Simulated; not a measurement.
Computed results, one entry a study.

```cif
data_lihif
_symmetry_space_group_name_H-M 'R3m:H'
_symmetry_Int_Tables_number 160
_cell_length_a 4.2252
_cell_length_b 4.2252
_cell_length_c 17.3749
_cell_angle_alpha 90.000
_cell_angle_beta 90.000
_cell_angle_gamma 120.000
_cell_volume 268.62
loop_
_atom_site_label
_atom_site_type_symbol
_atom_site_symmetry_multiplicity
_atom_site_Wyckoff_symbol
_atom_site_fract_x
_atom_site_fract_y
_atom_site_fract_z
_atom_site_occupancy
Li1 Li 3 a 0.66667 0.33333 0.32673 1
H1 H 3 a 0.33333 0.66667 0.19257 1
F1 F 3 a 0.33333 0.66667 0.24915 1
I1 I 3 a 0.33333 0.66667 0.06488 1
_calc_subject 'LiHIF (built on the sites of a database entry of LiHF2): from the cell to its phonons'
_calc_method 'DFT PBEsol, scalar-relativistic, plane waves, PAW'
_calc_program 'unnamed code'
_calc_settings_of_one_run 'cutoff 420 eV, 6×6×6 k-mesh, 3×3×3 q-mesh, fixed occupations'
_calc_cost '2 runs, 11 min in all on 4 threads of Arm Neoverse V1, shared host (the runs of this entry)'
_calc_notes 'The structure was built from a prototype and need not be the compound’s stable phase. The program’s warnings: phonon interpolation lacks quadrupole term and vibrations at or below zero. The program warns that the interpolation holds no quadrupole term, so branches close to Γ can be off in this crystal. Spin-orbit coupling is left out, which can matter for the heavy elements here. The starting cell was built on a prototype and not taken from a measurement, so the phase need not exist. With the macroscopic field of the longitudinal modes the top of the zone-centre spectrum lies at 3133 cm⁻¹, against 2980 cm⁻¹ without it. Averaged over orientations, the strongest Raman line at 532 nm and 300 K is at 2980 cm⁻¹, among the modes without the field; their longitudinal partners can be Raman active too. These are harmonic frequencies at zero temperature: anharmonic shifts, linewidths and thermal expansion are left out.'
_calc_space_group_within_0p01_a 'R3m'
_calc_volume_per_atom '22.4 Å³'
_calc_gap_on_the_k_mesh '3.47 eV'
_calc_highest_optical_mode_at_the_zone_centre_no_lo_to_term '2980 cm⁻¹'
_calc_top_of_the_zone_centre_spectrum_with_the_field '3133 cm⁻¹'
_calc_lowest_optical_zone_centre_mode '-58.0 cm⁻¹'
_calc_mean_high_frequency_dielectric_constant '2.69'
_calc_largest_born_charge_third_of_the_trace '1.08 e'
_calc_lowest_mode_on_the_q_mesh_acoustic_modes_at_gamma_apart '-75.7 cm⁻¹'
_calc_highest_frequency_on_the_path_or_at_a_solved_wavevector '3133 cm⁻¹'
_calc_imaginary_modes_on_the_3x3x3_q_mesh 'yes'
```

[Logs are printed without paths, hosts, clocks, repeated set-up lines and the standing remarks that a program may print on its own settings, such as how far it seeks lower states.]

[Hosts, paths, dates, database ids (printed as entryN), source tags and the programs' standing remarks are cut or masked in the printed files.]
